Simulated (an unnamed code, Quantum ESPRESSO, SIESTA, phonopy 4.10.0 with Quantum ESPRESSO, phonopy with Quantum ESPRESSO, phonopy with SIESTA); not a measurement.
**Li3SeI (Pm-3m): zone-centre modes from displaced atoms**

Is this structure of Li3SeI (Pm-3m) stable at the zone centre, and do the programs agree?

Calculated with Quantum ESPRESSO 7.5; DFT PBE, scalar-relativistic, plane waves, SSSP efficiency pseudopotentials (first level).

The structure was built from a prototype and need not be the compound's stable phase.

## 1. The structure

It takes space group Pm-3m (No. 221, cubic). Conventional cell: a = 5.206 Å, b = 5.206 Å, c = 5.206 Å, α = 90.00°, β = 90.00°, γ = 90.00°. I has 12 Li at 3.68 Å nearest. Nearest to Se lie 6 Li at 2.60 Å. Li has 2 Se at 2.60 Å nearest. Farther neighbours and most contacts between anions are not listed.

As a file:

```cif
data_structure
_symmetry_space_group_name_H-M 'P 1'
_symmetry_Int_Tables_number 1
_cell_length_a 5.2060
_cell_length_b 5.2060
_cell_length_c 5.2060
_cell_angle_alpha 90.000
_cell_angle_beta 90.000
_cell_angle_gamma 90.000
_cell_volume 141.10
loop_
_atom_site_label
_atom_site_type_symbol
_atom_site_fract_x
_atom_site_fract_y
_atom_site_fract_z
_atom_site_occupancy
I1 I 0.00000 0.00000 0.00000 1
Se2 Se 0.50000 0.50000 0.50000 1
Li3 Li 0.50000 0.50000 0.00000 1
Li4 Li 0.50000 0.00000 0.50000 1
Li5 Li 0.00000 0.50000 0.50000 1
```

## 2. A probe with smearing

A cheap run with smearing and empty bands tells whether the crystal has a gap, which sets the smearing width and the k meshes later on.

This step: DFT PBE, scalar-relativistic, plane waves, PAW; PAW set soft_1 (unnamed code).

Contents of input.yaml:

```yaml
crystal:
  lattice:
    - [5.206, 0.0, 0.0]
    - [0.0, 5.206, 0.0]
    - [0.0, 0.0, 5.206]
  atoms:
    - { symbol: I, position: [0.0, 0.0, 0.0] }
    - { symbol: Se, position: [0.5, 0.5, 0.5] }
    - { symbol: Li, position: [0.5, 0.5, 0.0] }
    - { symbol: Li, position: [0.5, 0.0, 0.5] }
    - { symbol: Li, position: [0.0, 0.5, 0.5] }
kpoints:
  mp_grid: { grid: [4, 4, 4] }
hamiltonian:
  xc: pbe
  pseudopotentials: { kind: paw, paw: { folder: soft_1 } }
scf:
  occupations: { method: gaussian, width: 0.1 }
output:
  forces: true
  stress: true
  eigenvalues: true
```

Run with:

```bash
$ dft run input.yaml --threads 4 --pin off --max-ram 9216MiB --backend cpu --events-out ev --progress --plain --runs-dir out
```

Numbers of over 12 decimals in the logs are rounded to 6 here.

Log:

```text
Engine: dft, aarch64-unknown-linux-gnu
Pseudopotentials: kind: paw
Pseudopotential: I, paw, valence charge 17, recommended cutoff 420 eV (normal), soft_1/I.paw
Pseudopotential: Se, paw, valence charge 16, recommended cutoff 420 eV (normal), soft_1/Se.paw
Pseudopotential: Li, paw, valence charge 3, recommended cutoff 420 eV (normal), soft_1/Li.paw
Functional definition: PBE
  parameter kappa = 0.804
  parameter beta = 0.066725
  exchange = pbe_x(kappa = kappa, mu = beta*pi^2/3)
  correlation = pbe_c(beta = beta)
Crystal: 5 atoms, lattice volume = 141.095 Å³
Basis set: ecut = 420 eV, 2777 PW (Γ), exchange–correlation on 72×72×72 points (8 copies of the dense FFT grid, shifted against one another)
Bands: 26, of which v1, the nominal top of the filled ones, is band 21 counted from 1 (20 counted from 0)
Symmetry: 48 space group operations
Space group: Pm-3m (ITA 221), of the structure as read, at distance tolerance 5.2e-5 Å
[...]
Σ components = -13601.747749   (vs F -13601.747749, Δ=0.00e0)
--- Forces (eV/Å), atoms counted from 1 ---
  atom   1  I     -0.00000000     0.00000000    -0.00000000
  atom   2  Se     0.00000000    -0.00000000     0.00000000
  atom   3  Li     0.00000000    -0.00000000    -0.00000000
  atom   4  Li     0.00000000    -0.00000000    -0.00000000
  atom   5  Li     0.00000000     0.00000000    -0.00000000
  max |Σ_I F_I| component: 1.36e-29 eV/Å
--- Stress (GPa, compression-positive) ---
       -2.767952       0.000000       0.000000
        0.000000      -2.767952       0.000000
        0.000000      -0.000000      -2.767952
  P = ⅓ Tr σ = -2.7680 GPa (-27.680 kbar)
--- Band table (eV; the first three rows and the last of 10) ---
  k-point 0: bands = [... 17 lower, 0.1955, 1.5126, 1.5126, 1.5126, 4.5247, 6.3138, 6.3138, 9.6091]
  k-point 1: bands = [... 17 lower, 0.3794, 1.0127, 1.3219, 1.3219, 5.4371, 6.4857, 7.0181, 8.3509]
  k-point 2: bands = [... 17 lower, 0.8033, 0.8033, 0.8866, 0.8866, 6.7494, 6.8034, 7.2947, 8.0542]
  k-point 9: bands = [... 17 lower, 0.2672, 0.7745, 0.7745, 0.7745, 7.3611, 7.3611, 7.3611, 8.3424]
[key lines of the parts left out:]
SCF converged after 9 iterations
Free energy (F): -13601.747749 eV
Fermi energy:    3.109549 eV
```

It took 0.75 s on 4 threads of Arm Neoverse V2, shared host; peak memory 0.41 GiB.

Numbers from this step:

```
pressure          : -2.768 GPa
gap on the k-mesh : 2.837 eV
volume per atom   : 28.22 Å³
```

A gap of 2.8 eV opens on this mesh, so the crystal is taken as an insulator; the start stands at -2.8 GPa.

## 3. The level's own cell, Quantum ESPRESSO PBE

A level has its own equilibrium cell, which is sought here; levels that aren't relaxed below take the first one's cell. Plane waves with SSSP efficiency potentials: the basis doesn't move with the atoms and converges with the cutoff.

This step: DFT PBE, scalar-relativistic, plane waves, SSSP efficiency pseudopotentials (Quantum ESPRESSO 7.5).

Contents of relax.py:

```python
import os
import numpy as np
from ase.io import read, write
from ase.calculators.espresso import Espresso, EspressoProfile
from ase.constraints import FixSymmetry
from ase.optimize import BFGS
from ase.filters import FrechetCellFilter

def calculator(label):
    return Espresso(profile=EspressoProfile(command='mpirun -n 4 pw.x -nk 4', pseudo_dir=os.path.abspath('pseudo')), directory=label,
                    pseudopotentials={'I': 'I.upf', 'Se': 'Se.upf', 'Li': 'Li.upf'}, kpts=(4, 4, 4),
                    input_data=dict(ecutwfc=81.0, ecutrho=648.0, occupations='smearing', smearing='gaussian', degauss=0.002, conv_thr=1e-10,
                                    mixing_beta=0.7, electron_maxstep=200, tprnfor=True, tstress=True, disk_io='none'))

atoms = read('POSCAR')
atoms.set_constraint(FixSymmetry(atoms, symprec=1e-3))
atoms.calc = calculator('relax')
opt = BFGS(FrechetCellFilter(atoms), trajectory='relax.traj')
if not opt.run(fmax=0.002, steps=80):
    raise RuntimeError('relaxation not converged')
print('cell', atoms.cell.cellpar().round(4), 'volume per atom', round(atoms.get_volume() / len(atoms), 4))
```

Contents of POSCAR:

```
I  Se Li
 1.0000000000000000
     5.2060000000000004    0.0000000000000000    0.0000000000000000
     0.0000000000000000    5.2060000000000004    0.0000000000000000
     0.0000000000000000    0.0000000000000000    5.2060000000000004
 I   Se  Li 
   1   1   3
Direct
  0.0000000000000000  0.0000000000000000  0.0000000000000000
  0.5000000000000000  0.5000000000000000  0.5000000000000000
  0.5000000000000000  0.5000000000000000  0.0000000000000000
  0.5000000000000000  0.0000000000000000  0.5000000000000000
  0.0000000000000000  0.5000000000000000  0.5000000000000000
```

Run with:

```bash
$ python relax.py
```

Log:

```text
[clock times left out]
Step          Energy          fmax
BFGS:    0    -6344.900780        0.486659
BFGS:    1    -6344.910807        0.476557
BFGS:    2    -6345.100167        0.141355
BFGS:    3    -6345.114713        0.027998
BFGS:    4    -6345.115300        0.001272
cell [ 4.9251  4.9251  4.9251 90.     90.     90.    ] volume per atom 23.8931
```

Step by step:

```csv
step,energy less that of the first step (eV),volume (Å³)
1,0.0000,141.10
2,-0.0100,140.51
3,-0.1994,124.62
4,-0.2139,118.47
5,-0.2145,119.47
```

```csv
"conventional cell, symmetrised",before,after,change
a (Å),5.206,4.925,-5.4 %
b (Å),5.206,4.925,-5.4 %
c (Å),5.206,4.925,-5.4 %
volume (Å³/atom),28.22,23.89,-15.3 %
```

Final coordinates:

```xyz
5
Lattice="4.9251 0.0000 0.0000 0.0000 4.9251 0.0000 0.0000 0.0000 4.9251" Properties=species:S:1:pos:R:3 pbc="T T T"
I     0.0000    0.0000    0.0000
Se    2.4625    2.4625    2.4625
Li    2.4625    2.4625    0.0000
Li    2.4625    0.0000    2.4625
Li    0.0000    2.4625    2.4625
```

Worked out from the results:

- volume per atom: 23.89 Å³

The cutoff is raised for this step, since the stress converges more slowly than the forces and a low one would shrink the cell.

## 4. Displaced cells, Quantum ESPRESSO PBE (own cell)

At the zone centre all cells move alike, so single atoms of the unit cell are moved, by 0.02 Å along the few directions that symmetry leaves unlike.

Contents of forces.py:

```python
import os
import numpy as np
from ase.io import read, write
from ase.calculators.espresso import Espresso, EspressoProfile
from glob import glob

def calculator(label):
    return Espresso(profile=EspressoProfile(command='mpirun -n 4 pw.x -nk 4', pseudo_dir=os.path.abspath('pseudo')), directory=label,
                    pseudopotentials={'I': 'I.upf', 'Se': 'Se.upf', 'Li': 'Li.upf'}, kpts=(4, 4, 4),
                    input_data=dict(ecutwfc=60.0, ecutrho=480.0, occupations='smearing', smearing='gaussian', degauss=0.002, conv_thr=1e-10,
                                    mixing_beta=0.7, electron_maxstep=200, tprnfor=True, tstress=False, disk_io='none'))

forces = []
for name in sorted(glob('POSCAR-*')):
    atoms = read(name, format='vasp')
    atoms.calc = calculator(name.replace('POSCAR', 'disp'))
    forces.append(atoms.get_forces())
    print(name, 'energy', round(atoms.get_potential_energy(), 6), 'eV  largest force', round(float(abs(forces[-1]).max()), 5), 'eV/A', flush=True)
np.save('forces.npy', np.array(forces))
```

Contents of POSCAR:

```
I  Se Li
 1.0000000000000000
     4.9250876999999997    0.0000000000000000    0.0000000000000000
     0.0000000000000000    4.9250876999999997    0.0000000000000000
     0.0000000000000000    0.0000000000000000    4.9250876999999997
 I   Se  Li 
   1   1   3
Direct
  0.0000000000000000  0.0000000000000000  0.0000000000000000
  0.5000000000000000  0.5000000000000000  0.5000000000000000
  0.5000000000000000  0.5000000000000000  0.0000000000000000
  0.5000000000000000  0.0000000000000000  0.5000000000000000
  0.0000000000000000  0.5000000000000000  0.5000000000000000
```

Contents of displace.py:

```python
import phonopy
from phonopy.interface.calculator import read_crystal_structure, write_supercells_with_displacements

cell, info = read_crystal_structure('POSCAR', interface_mode='vasp')
ph = phonopy.Phonopy(cell, supercell_matrix=[1, 1, 1], primitive_matrix='P')
ph.generate_displacements(distance=0.02)
write_supercells_with_displacements('vasp', ph.supercell, ph.supercells_with_displacements)
ph.save('phonopy_disp.yaml')
print(len(ph.supercells_with_displacements), 'displaced supercells of', len(ph.supercell), 'atoms')
```

Run with:

```bash
$ python displace.py
$ python forces.py
```

Log:

```text
POSCAR-001 energy -6345.113185 eV  largest force 0.02202 eV/A
POSCAR-002 energy -6345.112179 eV  largest force 0.11026 eV/A
POSCAR-003 energy -6345.112811 eV  largest force 0.06931 eV/A
```

The largest force components lie between 0.022 and 0.11 eV/Å. The forces are taken at 60 Ry, well under the cutoff of the relaxation, so they carry a larger basis error.

## 5. Force constants by phonopy, Quantum ESPRESSO PBE (own cell)

Forces over shifts give the constants, symmetry fills in the rest, and the drift of the forces is removed so that the acoustic modes vanish at Γ.

Contents of phonons.py:

```python
import numpy as np
import phonopy

ph = phonopy.load('phonopy_disp.yaml', produce_fc=False, is_nac=False)
f = np.load('forces.npy')
ph.forces = f - f.mean(axis=1, keepdims=True)
ph.produce_force_constants()
ph.symmetrize_force_constants()
ph.run_qpoints([[0, 0, 0]])
print('THz', np.round(ph.qpoints.frequencies[0], 3))
ph.set_irreps([0, 0, 0], degeneracy_tolerance=0.05)
ph.show_irreps()
```

Run with:

```bash
$ python phonons.py
```

Log:

```text
THz [-2.93  -2.93  -2.93  -2.885 -2.885 -2.885 -0.    -0.     0.     2.676
  2.676  2.676 13.629 13.629 13.629]

-------------------------------
  Irreducible representations
-------------------------------
q-point: [0. 0. 0.]
Point group: m-3m
Point group at q-point: m-3m

Original rotation matrices:

     1         2         3         4         5         6
 --------  --------  --------  --------  --------  --------
  1  0  0  -1  0  0   0 -1  0   0  1  0  -1  0  0   1  0  0
  0  1  0   0 -1  0   1  0  0  -1  0  0   0 -1  0   0  1  0
  0  0  1   0  0 -1   0  0  1   0  0 -1   0  0  1   0  0 -1

     7         8         9        10        11        12
 --------  --------  --------  --------  --------  --------
  0  1  0   0 -1  0   1  0  0  -1  0  0   0 -1  0   0  1  0
 -1  0  0   1  0  0   0 -1  0   0  1  0  -1  0  0   1  0  0
  0  0  1   0  0 -1   0  0 -1   0  0  1   0  0 -1   0  0  1

    13        14        15        16        17        18
 --------  --------  --------  --------  --------  --------
 -1  0  0   1  0  0   0  1  0   0 -1  0   0  0  1   0  0 -1
  0  1  0   0 -1  0   1  0  0  -1  0  0   1  0  0  -1  0  0
  0  0 -1   0  0  1   0  0 -1   0  0  1   0  1  0   0 -1  0

    19        20        21        22        23        24
 --------  --------  --------  --------  --------  --------
  0  0  1   0  0 -1   0  0  1   0  0 -1   0  0  1   0  0 -1
  0 -1  0   0  1  0  -1  0  0   1  0  0   0  1  0   0 -1  0
  1  0  0  -1  0  0   0 -1  0   0  1  0  -1  0  0   1  0  0

    25        26        27        28        29        30
 --------  --------  --------  --------  --------  --------
  0  0 -1   0  0  1   0  0 -1   0  0  1   0  0 -1   0  0  1
  1  0  0  -1  0  0   0 -1  0   0  1  0  -1  0  0   1  0  0
  0 -1  0   0  1  0  -1  0  0   1  0  0   0  1  0   0 -1  0

    31        32        33        34        35        36
 --------  --------  --------  --------  --------  --------
  0  0 -1   0  0  1   0  1  0   0 -1  0   1  0  0  -1  0  0
[...]
37        38        39        40        41        42
 --------  --------  --------  --------  --------  --------
[...]
43        44        45        46        47        48
 --------  --------  --------  --------  --------  --------
[...]
Transformation matrix:

 1.000  0.000  0.000
 0.000  1.000  0.000
 0.000  0.000  1.000

Rotation matrices after transformation matrix:

     E         i        C4        S4       C4^2       sgh
 --------  --------  --------  --------  --------  --------
[...]
C4        S4       C4^2       sgh       C2        sgd
 --------  --------  --------  --------  --------  --------
[...]
C4^2       sgh       C2        sgd       C3        S6
 --------  --------  --------  --------  --------  --------
[...]
C2        sgd       C3        S6        C4        S4
 --------  --------  --------  --------  --------  --------
[...]
C3        S6        C2        sgd       C3        S6
 --------  --------  --------  --------  --------  --------
[...]
C4        S4        C3        S6        C4        S4
 --------  --------  --------  --------  --------  --------
[...]
0  1  0   0 -1  0   0  0  1   0  0 -1   0  0  1   0  0 -1
  1  0  0  -1  0  0   1  0  0  -1  0  0   0 -1  0   0  1  0

    C3        S6        C2        sgd       C3        S6
 --------  --------  --------  --------  --------  --------
  0 -1  0   0  1  0  -1  0  0   1  0  0   0 -1  0   0  1  0
  0  0  1   0  0 -1   0  0  1   0  0 -1   0  0 -1   0  0  1
 -1  0  0   1  0  0   0  1  0   0 -1  0   1  0  0  -1  0  0

    C2        sgd       C3        S6        C4        S4
 --------  --------  --------  --------  --------  --------
 -1  0  0   1  0  0   0  1  0   0 -1  0   1  0  0  -1  0  0
  0  0 -1   0  0  1   0  0 -1   0  0  1   0  0 -1   0  0  1
  0 -1  0   0  1  0  -1  0  0   1  0  0   0  1  0   0 -1  0

Character table:

  1 (  -2.930): Not found. Try adjusting tolerance value in IRREPS.
    ( 6,   0.0) ( 6, 180.0) ( 0,   0.0) ( 0,   0.0) ( 2, 180.0) ( 2,   0.0)
    ( 0,   0.0) ( 0,   0.0) ( 2, 180.0) ( 2,   0.0) ( 0,   0.0) ( 0,   0.0)
    ( 2, 180.0) ( 2,   0.0) ( 0,   0.0) ( 0,   0.0) ( 0,   0.0) ( 0,   0.0)
    ( 0,   0.0) ( 0,   0.0) ( 0,   0.0) ( 0,   0.0) ( 0,   0.0) ( 0,   0.0)
    ( 0,   0.0) ( 0,   0.0) ( 0,   0.0) ( 0,   0.0) ( 0,   0.0) ( 0,   0.0)
    ( 0,   0.0) ( 0,   0.0) ( 0,   0.0) ( 0,   0.0) ( 0,   0.0) ( 0,   0.0)
    ( 0,   0.0) ( 0,   0.0) ( 0,   0.0) ( 0,   0.0) ( 0,   0.0) ( 0,   0.0)
    ( 0,   0.0) ( 0,   0.0) ( 0,   0.0) ( 0,   0.0) ( 0,   0.0) ( 0,   0.0)

  7 (  -0.000): T1u
    ( 3,   0.0) ( 3, 180.0) ( 1,   0.0) ( 1, 180.0) ( 1, 180.0) ( 1,   0.0)
    ( 1,   0.0) ( 1, 180.0) ( 1, 180.0) ( 1,   0.0) ( 1, 180.0) ( 1,   0.0)
    ( 1, 180.0) ( 1,   0.0) ( 1, 180.0) ( 1,   0.0) ( 0,   0.0) ( 0,   0.0)
    ( 1, 180.0) ( 1,   0.0) ( 0,   0.0) ( 0,   0.0) ( 1,   0.0) ( 1, 180.0)
    ( 0,   0.0) ( 0,   0.0) ( 1, 180.0) ( 1,   0.0) ( 0,   0.0) ( 0,   0.0)
    ( 1,   0.0) ( 1, 180.0) ( 0,   0.0) ( 0,   0.0) ( 1,   0.0) ( 1, 180.0)
    ( 0,   0.0) ( 0,   0.0) ( 1, 180.0) ( 1,   0.0) ( 0,   0.0) ( 0,   0.0)
    ( 1, 180.0) ( 1,   0.0) ( 0,   0.0) ( 0,   0.0) ( 1,   0.0) ( 1, 180.0)

 10 (   2.676): T1u
[...]
13 (  13.629): T1u
    ( 3,   0.0) ( 3, 180.0) ( 1,   0.0) ( 1, 180.0) ( 1, 180.0) ( 1,   0.0)
    ( 1,   0.0) ( 1, 180.0) ( 1, 180.0) ( 1,   0.0) ( 1, 180.0) ( 1,   0.0)
    ( 1, 180.0) ( 1,   0.0) ( 1, 180.0) ( 1,   0.0) ( 0,   0.0) ( 0,   0.0)
    ( 1, 180.0) ( 1,   0.0) ( 0,   0.0) ( 0,   0.0) ( 1,   0.0) ( 1, 180.0)
    ( 0,   0.0) ( 0,   0.0) ( 1, 180.0) ( 1,   0.0) ( 0,   0.0) ( 0,   0.0)
    ( 1,   0.0) ( 1, 180.0) ( 0,   0.0) ( 0,   0.0) ( 1,   0.0) ( 1, 180.0)
    ( 0,   0.0) ( 0,   0.0) ( 1, 180.0) ( 1,   0.0) ( 0,   0.0) ( 0,   0.0)
    ( 1, 180.0) ( 1,   0.0) ( 0,   0.0) ( 0,   0.0) ( 1,   0.0) ( 1, 180.0)
```

Numbers from this step:

```yaml
highest_optical_zone_centre_mode_no_lo_to_term: 454.6 cm⁻¹
lowest_optical_zone_centre_mode: -97.74 cm⁻¹
```

No LO-TO term; unit eigenvectors of the mass-weighted matrix. Modes at Γ, with each element's share of the kinetic energy (negative means imaginary):

```csv
mode,frequency (cm⁻¹),I %,Se %,Li %
1,-97.7,14,1,85
2,-97.7,14,1,85
3,-97.7,14,1,85
4,-96.2,0,0,100
5,-96.2,0,0,100
6,-96.2,0,0,100
7,0.0,56,35,9
8,0.0,56,35,9
9,0.0,56,35,9
10,89.3,30,58,13
11,89.3,30,58,13
12,89.3,30,58,13
13,454.6,0,7,93
14,454.6,0,7,93
15,454.6,0,7,93
```

Displacements in mode 2 (-97.7 cm⁻¹), the largest set to 1:
```
I1   0.04  0.13 -0.14
Se2 -0.01 -0.03  0.03
Li3 -0.32 -0.93  0.10
Li4 -0.32 -0.09  1.00
Li5 -0.03 -0.93  1.00
```

Displacements in mode 10 (89.3 cm⁻¹), the largest set to 1:
```
I1   0.02 -0.57 -0.47
Se2 -0.03  1.00  0.83
Li3  0.03 -0.93  0.71
Li4  0.03  0.86 -0.77
Li5 -0.03 -0.93 -0.77
```

The lowest optical mode at Γ is imaginary, 98i cm⁻¹.

## 6. Displaced cells, SIESTA PBE DZP

Strictly confined atomic orbitals (DZP) keep the basis small; forces then carry an error of the basis and a ripple from the real-space grid.

This step: DFT PBE, numerical atomic orbitals (DZP), PseudoDojo norm-conserving pseudopotentials converted to PSML (SIESTA 5.4.2).

Contents of forces.py:

```python
import os
import numpy as np
from ase.io import read, write
from ase.units import Rydberg
from ase.calculators.siesta import Siesta
from ase.calculators.siesta.parameters import Species
from glob import glob

def calculator(label):
    return Siesta(label='siesta', directory=label, command='mpirun -n 4 siesta < PREFIX.fdf > PREFIX.out', xc='PBE', basis_set='DZP',
                  energy_shift=0.02 * Rydberg, mesh_cutoff=800 * Rydberg, spin='non-polarized', pseudo_path=os.path.abspath('pseudo'), symlink_pseudos=True,
                  species=[Species(symbol=e, basis_set='DZP', pseudopotential=e + '.psml') for e in ['I', 'Se', 'Li']],
                  fdf_arguments={'kgrid.MonkhorstPack': ['4 0 0 0.0', '0 4 0 0.0', '0 0 4 0.0'], 'SCF.DM.Tolerance': 1e-6, 'MaxSCFIterations': 200, 'SCF.MustConverge': True,
                                 'ElectronicTemperature': '0.01 eV', 'SCF.Mixer.Weight': 0.2, 'SCF.Mixer.History': 8, 'Diag.ParallelOverK': True, 'PAO.Polarization.NonPerturbative': True,
                                 'Grid.CellSampling': ['0.5 0.5 0.0', '0.5 0.0 0.5', '0.0 0.5 0.5']})

forces = []
for name in sorted(glob('POSCAR-*')):
    atoms = read(name, format='vasp')
    atoms.calc = calculator(name.replace('POSCAR', 'disp'))
    forces.append(atoms.get_forces())
    print(name, 'energy', round(atoms.get_potential_energy(), 6), 'eV  largest force', round(float(abs(forces[-1]).max()), 5), 'eV/A', flush=True)
np.save('forces.npy', np.array(forces))
```

POSCAR is that of step 4.

displace.py is that of step 4.

Run with:

```bash
$ python displace.py
$ python forces.py
```

Log:

```text
POSCAR-001 energy -4240.612237 eV  largest force 0.02363 eV/A
POSCAR-002 energy -4240.611181 eV  largest force 0.11455 eV/A
POSCAR-003 energy -4240.611837 eV  largest force 0.07591 eV/A
```

Worked out from the results:

```yaml
net_force_left_over_by_displaced_cell: 0, 1.00e-5, 1.00e-5 eV/Å
```

The largest force components lie between 0.024 and 0.11 eV/Å.

(Continued in part 2 of 2.)

[Host names and launcher messages were left out of these logs when they were recorded.]

[Logs are printed without paths, hosts, clocks, repeated set-up lines and the standing remarks that a program may print on its own settings, such as how far it seeks lower states.]

[Hosts, paths, dates, database ids (printed as entryN), source tags and the programs' standing remarks are cut or masked in the printed files.]
